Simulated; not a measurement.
# Current across vacuum gaps: Pb(111) / 4.75 Å vacuum / Pb(111) and others

Aim: how fast does the conductance fall with the vacuum gap, starting from Pb(111) / 4.75 Å vacuum / Pb(111)?

Method: plane-wave DFT, PBEsol, PAW files; density and current solved under bias between two reservoirs (Landauer), atoms on ideal sites; PAW set soft_1.

## (1) The starting structure

The cell holds 20 atoms: 20 Pb. Its edges and angles: a = 3.501 Å, b = 3.501 Å, c = 70.200 Å, α = 90.0°, β = 90.0°, γ = 120.0°. It derives from Pb. Regions: left lead, 10 atoms (10 Pb); right lead, 10 atoms (10 Pb). Vacuum lies along c.

## (2) The sweep at 4.75 Å

The density is solved on a 6×6 mesh with one point along the slab's normal, since vacuum closes the cell; the transmission takes a finer 18×18 mesh, because tunnelling weighs small parts of the zone. The current is taken at 300 K, and the energy step of 0.036 eV resolves that Fermi function; the density is filled with the wider smearing of 0.1 eV, which the coarser mesh needs. The outer part of each lead acts as a reservoir.

Input file input.yaml:

```yaml
crystal:
  lattice:
    - [3.5007442523, 0.0, 0.0]
    - [-1.7503721261, 3.0317334546, 0.0]
    - [0.0, 0.0, 70.2002228287]
  atoms:
    - { symbol: Pb, position: [0.0, 0.0, 0.0997147832] }
    - { symbol: Pb, position: [0.3333333333, 0.6666666667, 0.1404318294] }
    - { symbol: Pb, position: [0.6666666667, 0.3333333333, 0.1811488755] }
    - { symbol: Pb, position: [0.0, 0.0, 0.2218659217] }
    - { symbol: Pb, position: [0.3333333333, 0.6666666667, 0.2625829678] }
    - { symbol: Pb, position: [0.6666666667, 0.3333333333, 0.303300014] }
    - { symbol: Pb, position: [0.0, 0.0, 0.3440170601] }
    - { symbol: Pb, position: [0.3333333333, 0.6666666667, 0.3847341063] }
    - { symbol: Pb, position: [0.6666666667, 0.3333333333, 0.4254511524] }
    - { symbol: Pb, position: [0.0, 0.0, 0.4661681986] }
    - { symbol: Pb, position: [0.6666666667, 0.3333333333, 0.5338318014] }
    - { symbol: Pb, position: [0.0, 0.0, 0.5745488476] }
    - { symbol: Pb, position: [0.3333333333, 0.6666666667, 0.6152658937] }
    - { symbol: Pb, position: [0.6666666667, 0.3333333333, 0.6559829399] }
    - { symbol: Pb, position: [0.0, 0.0, 0.696699986] }
    - { symbol: Pb, position: [0.3333333333, 0.6666666667, 0.7374170322] }
    - { symbol: Pb, position: [0.6666666667, 0.3333333333, 0.7781340783] }
    - { symbol: Pb, position: [0.0, 0.0, 0.8188511245] }
    - { symbol: Pb, position: [0.3333333333, 0.6666666667, 0.8595681706] }
    - { symbol: Pb, position: [0.6666666667, 0.3333333333, 0.9002852168] }
kpoints:
  mp_grid: { grid: [6, 6, 1] }
hamiltonian:
  xc: pbesol
  pseudopotentials: { kind: paw, paw: { folder: soft_1 }, xc_functional: pbe }
scf:
  occupations: { method: fermi_dirac, width: 0.1 }
  max_iter: 80
output:
  current_voltage:
    leads: [[4, 5], [14, 15]]
    bias: [0.6]
    kmesh: [18, 18]
    de: 0.036
    electrode_ends: [9, 10]
  write_potential: true
  write_density: true
  volumetric_format: npy
  elf: true
```

On the command line:

```sh
$ dft run input.yaml --threads 4 --pin off --max-ram 15360MiB --backend cpu --events-out ev --progress --plain --runs-dir out
```

Numbers of over 12 decimals in the logs are rounded to 6 here.

The log of the run:

```text
Engine: dft, aarch64-unknown-linux-gnu
Pseudopotentials: kind: paw
Pseudopotential: Pb, paw, valence charge 14, recommended cutoff 420 eV (normal), soft_1/Pb.paw
Functional definition: PBEsol
  exchange = pbesol_x
  correlation = pbesol_c
Crystal: 20 atoms, lattice volume = 745.058 Å³
Basis set: ecut = 420 eV, 14497 PW (Γ)
Bands: 168, of which v1, the nominal top of the filled ones, is band 140 counted from 1 (139 counted from 0)
Symmetry: 12 space group operations
Space group: P-3m1 (ITA 164), of the structure as read, at distance tolerance 9.1e-5 Å
k-points: 7 of 36
Non-local potential: Pb, projectors of the file, l = 0: 2, l = 1: 2, l = 2: 2, l = 3: 1
PAW form: soft (Blöchl's): semilocal exchange-correlation on the pseudo side does not see the compensation charge
PAW frozen core: Pb, regenerated for the run's functional, and the local potential with it (the file was generated under x = pbe(κ = 0.804, μ = 0.219515), c = pbe(β = 0.066725))
PAW one-centre angular grid: Pb, 590 points (default); XC on 64 Gauss nodes
Initial density: superposition of atomic densities (neutral atoms: chi_scale 0, normalization atom)
Initial wavefunctions: pseudopotential atomic-orbital guess
Functional: x = pbesol(κ = 0.804, μ = 0.123457), c = pbesol(β = 0.046)
iter 1 solved again at ethr=1.30e-3 eV; its pass at ethr=3.10e-3 eV (dr2=3.63e0 eV) is discarded
SCF iter   1: F=—  HF=-235142.418368 eV  |F-HF|=—  |Δ(HF+E_count)|=         —  Δρ=8.57e-3  dr2=3.80e0  ethr=1.30e-3  ⟨swp⟩=1.3  Hψ=6027  notcnv=0
preconditioner: auto → LDOS  [metal: Δε(μ)=0.060 eV  Ē_g=15.692 eV  σ=0.100 eV  W_gap=0.15  n_scr=188 (ndim 8)  ℏωp=22.8 eV  f_vac=0.161  D(μ)=14.26/eV (n_scr^D=40)  β→1.0]
SCF iter   2: F=—  HF=-235142.026699 eV  |F-HF|=—  |Δ(HF+E_count)|=   3.92e-1  Δρ=6.01e-3  dr2=2.09e-1  ethr=1.30e-3  ⟨swp⟩=3.4  Hψ=2669  notcnv=0  defer=22
SCF iter   3: F=—  HF=-235141.978501 eV  |F-HF|=—  |Δ(HF+E_count)|=   4.82e-2  Δρ=1.92e-3  dr2=5.46e-2  ethr=7.46e-5  ⟨swp⟩=2.1  Hψ=2335  notcnv=0  defer=22
SCF iter   4: F=—  HF=-235141.964960 eV  |F-HF|=—  |Δ(HF+E_count)|=   1.35e-2  Δρ=6.45e-4  dr2=5.35e-3  ethr=1.95e-5  ⟨swp⟩=2.6  Hψ=2168  notcnv=0  defer=22
SCF iter   5: F=—  HF=-235141.963361 eV  |F-HF|=—  |Δ(HF+E_count)|=   1.60e-3  Δρ=1.84e-4  dr2=8.87e-4  ethr=1.91e-6  ⟨swp⟩=2.0  Hψ=2024  notcnv=0  defer=22
SCF iter   6: F=—  HF=-235141.963206 eV  |F-HF|=—  |Δ(HF+E_count)|=   1.55e-4  Δρ=2.00e-5  dr2=9.74e-6  ethr=3.17e-7  ⟨swp⟩=2.1  Hψ=2050  notcnv=0  defer=22
SCF iter   7: F=—  HF=-235141.963413 eV  |F-HF|=—  |Δ(HF+E_count)|=   2.07e-4  Δρ=5.49e-6  dr2=8.25e-7  ethr=3.48e-9  ⟨swp⟩=2.6  Hψ=2224  notcnv=0  defer=22
SCF iter   8: F=—  HF=-235141.963413 eV  |F-HF|=—  |Δ(HF+E_count)|=   3.34e-8  Δρ=3.87e-6  dr2=2.60e-7  ethr=3.57e-11  ⟨swp⟩=9.4  Hψ=5328  notcnv=0
SCF iter   9: F=-235141.963413 eV  HF=-235141.963413 eV  |F-HF|=8.73e-11  |Δ(HF+E_count)|=   5.28e-8  Δρ=6.14e-7  dr2=2.73e-9  ethr=3.57e-11  ⟨swp⟩=3.3  Hψ=3300  notcnv=0
SCF 1 converged in 9 iterations: F = -235141.963413 eV  dr2 = 2.73e-9
  greatest PAW one-centre occupation: 0.979 electrons in one spin orbital (limit 2), on the Pb atom at site 10 (counted from 0), in its partial waves of l = 2
bias +0 V, iteration  1: dr2 5.23e-2 eV, mean Fermi level 8.3023 eV
bias +0 V, iteration  2: dr2 2.13e-3 eV, mean Fermi level 8.3025 eV
bias +0 V, iteration  3: dr2 9.01e-5 eV, mean Fermi level 8.3028 eV
bias +0 V, iteration  4: dr2 4.99e-6 eV, mean Fermi level 8.3028 eV
bias +0 V, iteration  5: dr2 2.56e-7 eV, mean Fermi level 8.3028 eV
bias +0 V, iteration  6: dr2 4.50e-8 eV, mean Fermi level 8.3028 eV
bias +0.6 V, iteration  1: dr2 1.93e2 eV, mean Fermi level 8.2885 eV
bias +0.6 V, iteration  2: dr2 1.83e1 eV, mean Fermi level 8.3060 eV
bias +0.6 V, iteration  3: dr2 7.17e-2 eV, mean Fermi level 8.3021 eV
bias +0.6 V, iteration  4: dr2 1.42e-3 eV, mean Fermi level 8.3021 eV
bias +0.6 V, iteration  5: dr2 1.14e-4 eV, mean Fermi level 8.3020 eV
bias +0.6 V, iteration  6: dr2 1.80e-5 eV, mean Fermi level 8.3019 eV
bias +0.6 V, iteration  7: dr2 3.03e-6 eV, mean Fermi level 8.3019 eV
bias +0.6 V, iteration  8: dr2 2.03e-7 eV, mean Fermi level 8.3019 eV
bias +0.6 V, iteration  9: dr2 8.44e-9 eV, mean Fermi level 8.3019 eV
transmission: 120 of 1184 steps passed
transmission: 240 of 1184 steps passed
[...]
transmission: 1184 of 1184 steps passed
WARN: The output density's exchange-correlation potential varies sharply where the density is thin. Do not read a vacuum level from v_tot or v_xc, or from such a field of the output density. On a cell that repeats whose density bears no net charge and no dipole along the vacuum's axis use v_es (v_loc + v_h of the components); under efield.dipole_correction with no amplitude use v_es + v_field, which holds any externa [...]
SCF converged after 9 iterations
Free energy (F): -235141.963413 eV
Harris-Foulkes:  -235141.963413 eV  (|F-HF|=8.73e-11)
Internal energy: -235141.515572 eV  (E = F + TS)
E sigma→0 (E₀):  -235141.739492 eV
Entropy (-TS):   -0.447841 eV (-22.392 meV/atom)
Fermi energy:    8.297503 eV
--- Per-component energies (eV) ---
  E_band       = -1484.979650
  E_kinetic    = 5864.385388
  E_local      = -191012.657716  (includes V_loc(G=0)·N_el)
  E_nonlocal   = 6144.436886
  E_hartree    = 92843.053778
  E_xc         = -4083.056858
  E_vxc        = -2761.168679  (∫ρ·V_xc dr)
  E_paw        = -204856.314595  (= ΣΔE_a)
  E_vpaw       = -5406.074880  (= ΣTr[D̂ρ^β])
  E_aug_tail   = -0.000153  (compensation charges beyond the density's cutoff)
  E_ewald      = 59957.394295
  E_core_change = 1.243403  (= ΣΔE_core)
  E_smearing   = -0.447841  (= −TS)
  E_closure    = 0.000000  (closes the sum)
  Σ components = -235141.963413   (vs F -235141.963413, Δ=0.00e0)
--- Band table (eV; the first three rows and the last of 7) ---
  k-point 0: bands = [... 136 lower, 12.0296, 12.6006, 12.9608, 13.6682, 13.8161, 13.8161, 13.8163, 13.8163, ... 24 higher]
  k-point 1: bands = [... 136 lower, 10.4653, 10.4846, 10.7001, 10.7322, 10.8575, 10.9726, 11.1430, 11.2359, ... 24 higher]
  k-point 2: bands = [... 136 lower, 7.5257, 7.6341, 7.7824, 7.8126, 8.2712, 8.3489, 8.3761, 8.4223, ... 24 higher]
  k-point 6: bands = [... 136 lower, 6.2285, 6.2285, 6.6409, 6.6456, 6.6456, 6.6507, 6.9125, 6.9125, ... 24 higher]
--- Current–voltage curve ---
  leads      : [4, 5] from 7.00 to 32.73 and [14, 15] from 37.48 to 63.20 Å, reservoirs outside 23.37 and 46.83
  electrodes : end at 32.73 and 37.48 Å
  density    : 212 bands, filled at a thermal energy of 1.000e-1 eV; current at 300 K
  bias (V)   current (A)   every other point   every other energy   edges, levels   drop (V)   electrons moved   misfit (meV)   iterations
        +0      0.0000e0            0.0000e0             0.0000e0        0.0000e0     +0.000            0.00e0           14.9   6
      +0.6     1.1472e-5           1.1425e-5            1.1470e-5      3.9215e-11     +0.527           1.39e-2           21.9   9
  At 0 V the conductance is 2.0176e-5 S, 1.9010e14 S/m².
```

The job ended after 4.7 min (4 threads of Arm Neoverse V1, shared host; peak memory 4.2 GiB; 18 min of CPU time).

This step gave:

```yaml
free_energy: -235141.9634 eV
energy_at_zero_smearing: -235141.7395 eV
fermi_energy: 8.298 eV
conductance_at_0_v: 1.90e14 S/m²
conductance_at_0_v_per_cell: 0.2604 G₀
current_at_0p6_v: 1.15e-5 A
voltage_drop_at_0p6_v: 0.5269 V
cell_area: 10.61 Å²
i_v_at_the_lowest_positive_bias_per_cell: 0.2468 G₀
```

Cell area 10.613 Å². Table of current through one cell, I by bias:

```
bias (V)  current through one cell, I (μA)
   0.000                                 0
   0.600                              11.5
```

Curves for up to five of the biases; the window between the two Fermi levels is ±V/2. Transmission per spin, zone mean against energy, zero at the mean Fermi level; read off at these points:

```
energy (eV)    0 V  0.6 V
     -0.576      -  0.206
     -0.540      -  0.208
     -0.504      -  0.210
     -0.468      -  0.212
     -0.432      -  0.213
     -0.396      -  0.214
     -0.360      -  0.215
     -0.324      -  0.216
     -0.288  0.233  0.220
     -0.252  0.236  0.223
     -0.216  0.240  0.227
     -0.180  0.244  0.230
     -0.144  0.248  0.233
     -0.108  0.250  0.237
     -0.072  0.255  0.241
     -0.036  0.260  0.244
      0.000  0.263  0.248
      0.036  0.259  0.251
      0.072  0.261  0.253
      0.108  0.263  0.254
      0.144  0.266  0.256
      0.180  0.270  0.261
      0.216  0.277  0.269
      0.252  0.284  0.273
      0.288  0.292  0.277
      0.324      -  0.281
      0.360      -  0.286
      0.396      -  0.291
      0.432      -  0.295
      0.468      -  0.304
      0.504      -  0.314
      0.540      -  0.322
      0.576      -  0.326
```

The open channels of the leads at 0 V, zone mean by energy, zero at the Fermi level:

```
energy (eV)  channels left  channels right
     -0.288           1.23            1.23
     -0.252           1.26            1.26
     -0.216           1.26            1.26
     -0.180           1.30            1.30
     -0.144           1.30            1.30
     -0.108           1.34            1.34
     -0.072           1.37            1.37
     -0.036           1.37            1.37
      0.000           1.34            1.34
      0.036           1.26            1.26
      0.072           1.26            1.26
      0.108           1.30            1.30
      0.144           1.30            1.30
      0.180           1.30            1.30
      0.216           1.34            1.34
      0.252           1.37            1.37
      0.288           1.30            1.30
```

Table of Hartree potential energy less that at 0 V, planar mean, 0.6 V by z:

z (Å), Hartree potential energy less that at 0 V, planar mean, 0.6 V (eV) and a bar from the least value:
```
        0     -0.004 ###############
        2      0.114 #####################
        4      0.231 ##########################
        6      0.303 ##############################
        8      0.303 ##############################
       10      0.300 ##############################
       12      0.299 ##############################
       14      0.295 ##############################
       16      0.291 #############################
       18      0.285 #############################
       20      0.274 #############################
       22      0.271 ############################
       24      0.272 ############################
       26      0.252 ###########################
       28      0.246 ###########################
       30      0.247 ###########################
       32      0.267 ############################
       34      0.219 ##########################
       36     -0.187 ######
       38     -0.268 ##
       40     -0.244 ###
       42     -0.246 ###
       44     -0.248 ###
       46     -0.269 ##
       48     -0.265 ##
       50     -0.270 ##
       52     -0.284 #
       54     -0.290 #
       56     -0.297 
       58     -0.301 
       60     -0.301 
       62     -0.302 
       64     -0.301 
       66     -0.243 ###
       68     -0.133 ########
       70     -0.016 ##############
```

ELF in the ca plane at fractional y = 0.000, with atoms of Pb within 0.2 Å of it. It is the smooth field of the valence electrons, not physical close to the nuclei.

Values, 5 rows by 16 columns, each cell a mean:
```
0.18 0.13 0.22 0.22 0.36 0.20 0.37 0.22 0.22 0.14 0.19 0.26 0.19 0.06 0.01 0.00
0.30 0.23 0.35 0.28 0.26 0.36 0.27 0.27 0.35 0.25 0.28 0.36 0.31 0.09 0.01 0.00
0.34 0.26 0.39 0.32 0.20 0.24 0.19 0.31 0.40 0.28 0.31 0.40 0.36 0.11 0.01 0.00
0.27 0.20 0.32 0.26 0.30 0.39 0.31 0.25 0.32 0.22 0.26 0.34 0.28 0.08 0.01 0.00
0.16 0.12 0.19 0.21 0.37 0.11 0.36 0.22 0.19 0.12 0.17 0.24 0.17 0.06 0.01 0.00
```
Columns run along c (16.0 Å, from fractional 0.74 to 0.97 of the cell), rows up along a (3.5 Å). Atoms in or near the plane, at fractional coordinates: Pb at (0.82, 0.00).

Valence density in the ca plane at fractional y = 0.000, with atoms of Pb within 0.2 Å of it. It is the smooth field of the valence electrons, not physical close to the nuclei.

Ten steps, logarithmic in the rise over the least value, from '0' (0.0 e/Å³) to '9' (7.5 e/Å³), each cell a mean:
```
11111111111247998632111111111111110000000000
21111122211235776422122221111222210000000000
32111233321123443221223322112233221000000000
43222344432112222111234432222344321000000000
43222344432111221111234443222344321000000000
32212334322122332211233432212334321000000000
22111222221234565321122221111222211000000000
11111112111246887532111111111112110000000000
11111111111258998632111111111111110000000000
```
Columns run along c (16.0 Å, from fractional 0.74 to 0.97 of the cell), rows up along a (3.5 Å). Atoms in or near the plane, at fractional coordinates: Pb at (0.82, 0.00).

Electrostatic potential energy in the ca plane at fractional y = 0.000, with atoms of Pb within 0.2 Å of it. With pseudopotentials it is smooth inside the atoms' cores, unlike the true potential.

Ten even steps from '0' (-29 eV) to '9' (12 eV), each cell a mean:
```
99999999999850000279999999999999999999999999
99999998999973001589999899999999999999999999
88999887889987657899987789999877899999999999
68998866789999889999876678998766789999999999
68898765689999999999875578998755789999999999
78999877789998888999887778998877889999999999
89999988899986224789988889999888899999999999
99999999999861000389999999999999999999999999
99999999999840000179999999999999999999999999
```
Columns run along c (16.0 Å, from fractional 0.74 to 0.97 of the cell; values clipped at the 3rd and 97th percentile), rows up along a (3.5 Å). Atoms in or near the plane, at fractional coordinates: Pb at (0.82, 0.00).

I/V at 0.6 V is 0.2468 G0 per cell.

By hand: at 0.6 V the transmission averages 0.247 per spin between −V/2 and V/2, so I ≈ G0 T V = 7.748×10⁻⁵ S × 0.247 × 0.6 V = 1.1e-5 A, against 1.1e-5 A from the program's sum.

[end of part 1 of 2]

[Logs are printed without paths, hosts, clocks, repeated set-up lines and the standing remarks that a program may print on its own settings, such as how far it seeks lower states.]

[Hosts, paths, dates, database ids (printed as entryN), source tags and the programs' standing remarks are cut or masked in the printed files.]
